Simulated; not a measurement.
## Stretching the linear C chain

Aim: how do moment and conductance of the linear C chain follow its length?

Calculated with an electronic-structure code; DFT PBE, plane waves, PAW; relaxation of a chain's period, in the first sound run; inputs show where later runs differ.

Most raw output is cut from this account.

### Step 1. Starting point

The cell holds 1 atom: 1 C. Cell: a = 7.500 Å, b = 7.500 Å, c = 1.414 Å, α = 90.0°, β = 90.0°, γ = 90.0°. Vacuum lies along a and b. The structure's axis is c.

### Step 2. Relaxation of atoms and period

Band widths follow the bond lengths, so the chain is relaxed first. The atoms and the third cell vector are free; the box across stays fixed as vacuum. Moments are seeded so that a magnetic state can form if it lies lower. A Fermi-Dirac smearing is set since the result may be a metal. The pressure printed is a third of the stress's trace over the whole box, vacuum included; only the stress along the axis is relaxed.

input.yaml reads:

```yaml
crystal:
  lattice:
    - [7.5, 0.0, 0.0]
    - [0.0, 7.5, 0.0]
    - [0.0, 0.0, 1.4136]
  atoms:
    - { symbol: C, position: [0.5, 0.5, 0.0], spin: 0.3 }
magnetization:
  spin_polarized: true
kpoints:
  mp_grid: { grid: [1, 1, 57] }
scf:
  occupations: { method: fermi_dirac, width: 0.05 }
hamiltonian:
  xc: pbe
relax:
  cell: { fix: [a, b, alpha, beta, gamma] }
  max_steps: 60
```

Run with:

```console
dft run input.yaml --threads 4 --pin off --max-ram 8192MiB --backend cpu --events-out ev --progress --plain --runs-dir out
```

Run time: 4.4 s. Hardware: 4 threads of Arm Neoverse V2, shared host; peak memory 0.3 GiB.

Relaxation path:

```tsv
step	energy less that of the first step (eV)	largest force component (eV/Å)	pressure (GPa)	volume (Å³)
1	0.0000	0.0000	-6.62	79.52
2	-0.3864	0.0000	-3.76	75.64
3	-0.5166	0.0000	0.53	71.76
4	-0.5183	0.0000	0.01	72.16
5*	-0.5170	0.0000	-0.02	72.16
6	-0.5170	0.0000	0.01	72.14
7*	-0.5170	0.0000	0.01	72.14
```

Relaxation steps marked * repeat the geometry before them on a plane-wave basis chosen anew for their cell, so energy and pressure can jump there.

```tsv
cell as run	before	after	change
c (Å)	1.414	1.283	-9.3 %
```

Final coordinates:

```xyz
1
Lattice="7.5000 0.0000 0.0000 0.0000 7.5000 0.0000 0.0000 0.0000 1.2825" Properties=species:S:1:pos:R:3
C     3.7500    3.7500    0.0000
```

This step gave:

```yaml
energy_at_zero_smearing: -249.9572 eV
cell_length_along_the_wire: 1.283 Å
```

The cell's length comes to 1.283 Å with no moment.

### Step 3. At a set period, period over the relaxed period 0.88, k-mesh 1×1×71

This step: DFT PBE, plane waves, PAW; channels and complex bands of a perfect chain.

The period is set to 0.88 times the relaxed one: shorter bonds widen the bands.

The cell differs from the one that the last finished run ended in (c 1.283 → 1.129 Å).

input.yaml, the sections that differ from step 2:

```yaml
crystal:
  lattice:
    - [7.5, 0.0, 0.0]
    - [0.0, 7.5, 0.0]
    - [0.0, 0.0, 1.1286136846]
  atoms:
    - { symbol: C, position: [0.5, 0.5, 0.0], spin: 0.3 }
kpoints:
  mp_grid: { grid: [1, 1, 71] }
output:
  transmission:
    e_range: [-2, 2]
    de: 0.035
    kmesh: [1, 1]
    reduced_basis: true
    leads: [[0, 0]]
  stress: true
# magnetization, scf, hamiltonian: as in step 2
# relax: removed
```

The job ended after 9.9 s (4 threads; peak memory 0.32 GiB).

Numbers from this step:

| Item | Value |
| --- | --- |
| energy at zero smearing | -248.7511 eV |
| channels at the energy nearest the Fermi level, spin up | 2 |
| channels at the energy nearest the Fermi level, spin down | 2 |
| conductance of the lead as this run defines it | 2.000 G₀ |
| band gap | 0 eV |

The open channels of the lead by energy, zero at the Fermi level:

```tsv
energy (eV)	spin up	spin down
-2.000	2	2
-1.790	2	2
-1.615	2	2
-1.405	2	2
-1.195	2	2
-0.985	2	2
-0.810	2	2
-0.600	2	2
-0.390	2	2
-0.215	2	2
-0.005	2	2
0.205	2	2
0.415	2	2
0.590	2	2
0.800	2	2
1.010	2	2
1.185	2	2
1.395	2	2
1.605	2	2
1.815	2	2
```

At the computed energy nearest the Fermi level there are 2 spin-up and 2 spin-down channels, and the thermal average gives 2.00 G₀.

### Step 4. At a set period, period over the relaxed period 0.92, k-mesh 1×1×68

The period is set to 0.92 times the relaxed one: shorter bonds widen the bands.

The cell differs from the one that the last finished run ended in (c 1.129 → 1.180 Å).

input.yaml, as its differences from that of step 3:

```diff
@@ -4,3 +4,3 @@
     - [0.0, 7.5, 0.0]
-    - [0.0, 0.0, 1.1286136846]
+    - [0.0, 0.0, 1.1799143066]
   atoms:
@@ -10,3 +10,3 @@
 kpoints:
-  mp_grid: { grid: [1, 1, 71] }
+  mp_grid: { grid: [1, 1, 68] }
 scf:
```

Elapsed: 8.9 s, on 4 threads; peak memory 0.33 GiB; 28 s of CPU time.

At the computed energy nearest the Fermi level there are 2 spin-up and 2 spin-down channels, and the thermal average gives 2.00 G₀.

### Step 5. The chain at a fixed length, period over the relaxed period 0.96, k-mesh 1×1×65

The period is set to 0.96 times the relaxed one: shorter bonds widen the bands.

The cell differs from the one that the last finished run ended in (c 1.180 → 1.231 Å).

input.yaml, as its differences from that of step 4:

```diff
@@ -4,3 +4,3 @@
     - [0.0, 7.5, 0.0]
-    - [0.0, 0.0, 1.1799143066]
+    - [0.0, 0.0, 1.2312149286]
   atoms:
@@ -10,3 +10,3 @@
 kpoints:
-  mp_grid: { grid: [1, 1, 68] }
+  mp_grid: { grid: [1, 1, 65] }
 scf:
```

Run time: 7.8 s. Hardware: 4 threads; peak memory 0.32 GiB.

At the computed energy nearest the Fermi level there are 2 spin-up and 2 spin-down channels, and the thermal average gives 2.00 G₀.

### Step 6. At a set period, period over the relaxed period 1, k-mesh 1×1×63

The period is set to 1.0 times the relaxed one, as the point of reference.

input.yaml, as its differences from that of step 5:

```diff
@@ -4,3 +4,3 @@
     - [0.0, 7.5, 0.0]
-    - [0.0, 0.0, 1.2312149286]
+    - [0.0, 0.0, 1.2825155507]
   atoms:
@@ -10,3 +10,3 @@
 kpoints:
-  mp_grid: { grid: [1, 1, 65] }
+  mp_grid: { grid: [1, 1, 63] }
 scf:
```

It took 8.1 s on 4 threads; peak memory 0.32 GiB; 25 s of CPU time.

Table of open channels of the lead by energy, zero at the Fermi level:

```tsv
energy (eV)	spin up	spin down
-2.000	2	2
-1.895	2	2
-1.790	2	2
-1.685	2	2
-1.615	2	2
-1.510	2	2
-1.405	2	2
-1.300	2	2
-1.195	2	2
-1.090	2	2
-0.985	2	2
-0.915	2	2
-0.810	2	2
-0.705	2	2
-0.600	2	2
-0.495	2	2
-0.390	2	2
-0.285	2	2
-0.215	2	2
-0.110	2	2
-0.005	2	2
0.100	2	2
0.205	2	2
0.310	2	2
0.415	2	2
0.485	2	2
0.590	2	2
0.695	2	2
0.800	2	2
0.905	2	2
1.010	2	2
1.115	2	2
1.185	2	2
1.290	2	2
1.395	2	2
1.500	2	2
1.605	2	2
1.710	2	2
1.815	2	2
1.885	2	2
```

At the computed energy nearest the Fermi level there are 2 spin-up and 2 spin-down channels, and the thermal average gives 2.00 G₀.

### Step 7. At a set period, period over the relaxed period 1.04, k-mesh 1×1×60

The period is set to 1.04 times the relaxed one: longer bonds narrow the bands.

The cell differs from the one that the last finished run ended in (c 1.283 → 1.334 Å).

input.yaml, as its differences from that of step 6:

```diff
@@ -4,3 +4,3 @@
     - [0.0, 7.5, 0.0]
-    - [0.0, 0.0, 1.2825155507]
+    - [0.0, 0.0, 1.3338161727]
   atoms:
@@ -10,3 +10,3 @@
 kpoints:
-  mp_grid: { grid: [1, 1, 63] }
+  mp_grid: { grid: [1, 1, 60] }
 scf:
```

The job ended after 7.6 s (4 threads; peak memory 0.31 GiB; 24 s of CPU time).

At the computed energy nearest the Fermi level there are 2 spin-up and 2 spin-down channels, and the thermal average gives 2.00 G₀. The change of length costs 0.094 eV a cell and leaves no moment.

### Step 8. At a set period, period over the relaxed period 1.08, k-mesh 1×1×58

The period is set to 1.08 times the relaxed one: longer bonds narrow the bands.

The cell differs from the one that the last finished run ended in (c 1.334 → 1.385 Å).

input.yaml, as its differences from that of step 7:

```diff
@@ -4,3 +4,3 @@
     - [0.0, 7.5, 0.0]
-    - [0.0, 0.0, 1.3338161727]
+    - [0.0, 0.0, 1.3851167947]
   atoms:
@@ -10,3 +10,3 @@
 kpoints:
-  mp_grid: { grid: [1, 1, 60] }
+  mp_grid: { grid: [1, 1, 58] }
 scf:
```

Wall time 7.1 s (4 threads); peak memory 0.31 GiB.

At the computed energy nearest the Fermi level there are 2 spin-up and 2 spin-down channels, and the thermal average gives 2.00 G₀. The change of length costs 0.328 eV a cell and leaves no moment.

### Step 9. The chain at a fixed length, period over the relaxed period 1.13, k-mesh 1×1×56

The period is set to 1.13 times the relaxed one: longer bonds narrow the bands.

The cell differs from the one that the last finished run ended in (c 1.385 → 1.449 Å).

input.yaml, as its differences from that of step 8:

```diff
@@ -4,3 +4,3 @@
     - [0.0, 7.5, 0.0]
-    - [0.0, 0.0, 1.3851167947]
+    - [0.0, 0.0, 1.4492425723]
   atoms:
@@ -10,3 +10,3 @@
 kpoints:
-  mp_grid: { grid: [1, 1, 58] }
+  mp_grid: { grid: [1, 1, 56] }
 scf:
```

It took 7.9 s on 4 threads; peak memory 0.32 GiB; 25 s of CPU time.

The open channels of the lead by energy, zero at the Fermi level:

```tsv
energy (eV)	spin up	spin down
-2.00	2	2
-1.90	2	2
-1.79	2	2
-1.69	2	2
-1.58	2	2
-1.48	2	2
-1.37	2	2
-1.23	2	2
-1.12	2	2
-1.02	2	2
-0.92	2	2
-0.81	2	2
-0.70	2	2
-0.60	2	2
-0.49	2	2
-0.39	2	2
-0.28	2	2
-0.18	2	2
-0.07	2	2
-0.01	2	2
0.07	2	2
0.17	2	2
0.28	2	2
0.38	2	2
0.48	2	2
0.59	2	2
0.69	2	2
0.80	2	2
0.91	2	2
1.01	2	2
1.11	2	2
1.22	2	2
1.36	2	2
1.47	2	2
1.57	2	2
1.68	2	2
1.78	2	2
1.89	2	2
1.99	2	2
```

At the computed energy nearest the Fermi level there are 2 spin-up and 2 spin-down channels, and the thermal average gives 2.00 G₀. The change of length costs 0.789 eV a cell and leaves no moment.

### Step 10. The chain at a fixed length, period over the relaxed period 1.2, k-mesh 1×1×52

The period is set to 1.2 times the relaxed one: longer bonds narrow the bands.

The cell differs from the one that the last finished run ended in (c 1.449 → 1.539 Å).

input.yaml, as its differences from that of step 9:

```diff
@@ -4,3 +4,3 @@
     - [0.0, 7.5, 0.0]
-    - [0.0, 0.0, 1.4492425723]
+    - [0.0, 0.0, 1.5390186608]
   atoms:
@@ -10,3 +10,3 @@
 kpoints:
-  mp_grid: { grid: [1, 1, 56] }
+  mp_grid: { grid: [1, 1, 52] }
 scf:
```

The job ended after 8.3 s (4 threads; peak memory 0.32 GiB; 26 s of CPU time).

At the computed energy nearest the Fermi level there are 2 spin-up and 2 spin-down channels, and the thermal average gives 2.00 G₀. The change of length costs 1.598 eV a cell and leaves no moment.

### Step 11. The chain at a fixed length, period over the relaxed period 1.3, k-mesh 1×1×48

The period is set to 1.3 times the relaxed one: longer bonds narrow the bands.

The cell differs from the one that the last finished run ended in (c 1.539 → 1.667 Å).

input.yaml, as its differences from that of step 10:

```diff
@@ -4,3 +4,3 @@
     - [0.0, 7.5, 0.0]
-    - [0.0, 0.0, 1.5390186608]
+    - [0.0, 0.0, 1.6672702159]
   atoms:
@@ -10,3 +10,3 @@
 kpoints:
-  mp_grid: { grid: [1, 1, 52] }
+  mp_grid: { grid: [1, 1, 48] }
 scf:
```

Wall time 11 s (4 threads); peak memory 0.36 GiB.

The open channels of the lead by energy, zero at the Fermi level:

```tsv
energy (eV)	spin up	spin down
-2.000	2	2
-1.895	2	2
-1.790	2	2
-1.685	2	2
-1.615	2	2
-1.510	2	2
-1.405	2	2
-1.300	2	2
-1.195	2	2
-1.090	2	2
-0.985	2	2
-0.915	2	2
-0.810	2	2
-0.705	2	2
-0.600	2	2
-0.495	3	2
-0.390	3	3
-0.285	3	3
-0.215	3	3
-0.110	3	3
-0.005	3	3
0.100	3	3
0.205	3	3
0.310	3	3
0.415	3	3
0.485	3	3
0.590	3	3
0.695	3	3
0.800	3	3
0.905	3	3
1.010	3	3
1.115	3	3
1.185	3	3
1.290	3	3
1.395	3	3
1.500	3	3
1.605	3	3
1.710	3	3
1.815	3	3
1.885	3	3
```

At the computed energy nearest the Fermi level there are 3 spin-up and 3 spin-down channels, and the thermal average gives 3.00 G₀. The change of length costs 2.807 eV a cell and leaves an absolute moment of 0.06 μB a cell.

For the conductance of the lead as this run defines it, step 3 gave 2.00 G₀; this run, with period over the relaxed period 1.3 and k-mesh 1×1×48, gives 3.00 G₀ (+50 %).

### Step 12. The series together

Times are for 4 threads of Arm Neoverse V2, shared host. The series side by side:

```tsv
no.	period over the relaxed period	conductance of the lead as this run defines it (G₀)	absolute moment (μB)	energy at zero smearing less the lowest (eV)	time	memory (GiB)
1	0.88	2.000	0	1.207	9.9 s	0.32
2	0.92	2.000	0	0.4875	8.9 s	0.33
3	0.96	2.000	0	0.1098	7.8 s	0.32
4	1	2.000	0	0	8.1 s	0.32
5	1.04	2.000	0	0.09381	7.6 s	0.31
6	1.08	2.000	0	0.3280	7.1 s	0.31
7	1.13	2.000	0	0.7888	7.9 s	0.32
8	1.2	2.000	0	1.598	8.3 s	0.32
9	1.3	3.000	0.06185	2.807	11 s	0.36
```

### Step 13. A varied input

This step: DFT PBE, plane waves, PAW; channels and complex bands of a perfect chain; changed: magnetization = {"spin_polarized": true, "spin_orbit": true}, hamiltonian.pseudopotentials = {"kind": "nc"}, scf.max_iter = 75.

The input of the run at the relaxed period is made doubtful on purpose.

input.yaml, as its differences from that of step 11:

```diff
@@ -4,3 +4,3 @@
     - [0.0, 7.5, 0.0]
-    - [0.0, 0.0, 1.6672702159]
+    - [0.0, 0.0, 1.2825155507]
   atoms:
@@ -9,8 +9,11 @@
   spin_polarized: true
+  spin_orbit: true
 kpoints:
-  mp_grid: { grid: [1, 1, 48] }
+  mp_grid: { grid: [1, 1, 63] }
 scf:
   occupations: { method: fermi_dirac, width: 0.05 }
+  max_iter: 75
 hamiltonian:
   xc: pbe
+  pseudopotentials: { kind: nc }
 output:
```

Run time: 0.01 s. Hardware: 4 threads; peak memory 0.05 GiB.

The program refused the input before any cycle.

The program's message: “Error: 2 input errors — fix all and re-run”

The change that led to it: magnetization and hamiltonian.pseudopotentials = {"kind": "nc"}.

### Step 14. Summary of results

| Property | Result |
| --- | --- |
| relaxed cell length | 1.283 Å |
| conductance at period × 0.88 | 2.00 G₀ |
| conductance at period × 1.0 | 2.00 G₀ |
| conductance at period × 1.13 | 2.00 G₀ |
| conductance at period × 1.3 | 3.00 G₀ |
| absolute moment at period × 0.88 | 0 μB |
| absolute moment at period × 1.0 | 0 μB |
| absolute moment at period × 1.3 | 0.0618 μB |

In these runs no moment survives at the shortest period, and one is present from a factor of 1.3 on: longer bonds narrow the bands, which favours exchange splitting. The conductance goes from 2.00 G₀ at the shortest period to 3.00 G₀ at the longest, as band edges move through the Fermi level. Transport is coherent and elastic here: the atoms are frozen, so scattering by vibrations plays no part. The lead's cell of one atom keeps the chain straight and evenly spaced; a zigzag or dimerised form may lie lower.

[Logs are printed without paths, hosts, clocks, repeated set-up lines and the standing remarks that a program may print on its own settings, such as how far it seeks lower states.]

[Hosts, paths, dates, database ids (printed as entryN), source tags and the programs' standing remarks are cut or masked in the printed files.]
